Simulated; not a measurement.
## (GaP)1(CuCl)2 [001] superlattice, started as zinc blende, mode at Γ of 20.5i cm⁻¹, pattern of space group no. 8: energy from the parent against largest atomic shift, fitted and tested on a withheld row

System: (GaP)1(CuCl)2 [001] superlattice, started as zinc blende, mode at Γ of 20.5i cm⁻¹, pattern of space group no. 8, 2 Cl, 2 Cu, 1 Ga and 1 P in the cell. Cell as run: a = 3.841, b = 4.021, c = 8.160 Å, angles 104.3, 76.4, 90.0°, 6 atoms. From the study “What (GaP)1(CuCl)2 [001] superlattice, started as zinc blende distorts into”.

Method: DFT PBEsol, scalar-relativistic, plane waves, PAW. Settings shared by all rows: cutoff 420 eV, 8×8×8 k-mesh. How so shallow a well moves with the k mesh was not tested. Each path keeps the symmetry of its pattern, so a lower phase may lie along a pattern not tried. The starting cell was built on a prototype and not taken from a measurement, so the phase need not exist.

Computed values, one withheld:

| largest atomic shift (Å) | energy from the parent (meV/atom) |
| --- | --- |
| 0 | 0.000 |
| 0.04 | -0.016 |
| 0.08 | ? |
| 0.14 | 0.161 |
| 0.22 | 1.769 |
| 0.32 | 8.885 |

**Question.** Choose a law, fit it, and give the withheld energy from the parent (largest atomic shift = 0.08 Å).

**Law.** Measured from the parent, where it is zero, the energy is expanded in even powers of the amplitude, as for a mode whose two signs are alike. In symbols, E = c2 u² + c4 u⁴ + c6 u⁶, with energy from the parent in meV/atom.

**Fit.** Least squares on 4 rows gives c2 = -11.6858, c4 = 1028.09 and c6 = -650.718.

```csv
largest atomic shift (Å),computed,fit,computed − fit
0.04,-0.016,-0.0161,0.0001
0.14,0.161,0.1610,0.0000
0.22,1.769,1.7690,0.0000
0.32,8.885,8.8850,0.0000
```

The quadratic term is negative, so the parent is unstable along this mode; the fit's minimum lies at u = 0.0756 Å, 0.0333 meV/atom down.

**Prediction.** At largest atomic shift = 0.08 Å the law predicts -0.0328 meV/atom. The computed value is -0.033 meV/atom, within one unit of its last digit of the prediction. The row lies between fitted rows, so this is an interpolation.

Measured cost of this study's runs, whether or not they are used above (PBEsol, GaCu2PCl2, 6 atoms, cutoff 420 eV), all on 8 threads of Arm Neoverse V2, shared host:

| run | k-mesh | runs | wall time |
| --- | --- | --- | --- |
| SCF | 6×6×6 | 1 | 3.5 s |
| cell relaxation | 6×6×6 | 1 | 25 s |
| cell relaxation | 8×8×8 | 2 | 26 s each |
| DFPT phonons | 8×8×8 | 1 | 5.4 min |
| SCF | 8×8×8 | 6 | 6.4 to 9.9 s each |

[Logs are printed without paths, hosts, clocks, repeated set-up lines and the standing remarks that a program may print on its own settings, such as how far it seeks lower states.]

[Hosts, paths, dates, database ids (printed as entryN), source tags and the programs' standing remarks are cut or masked in the printed files.]
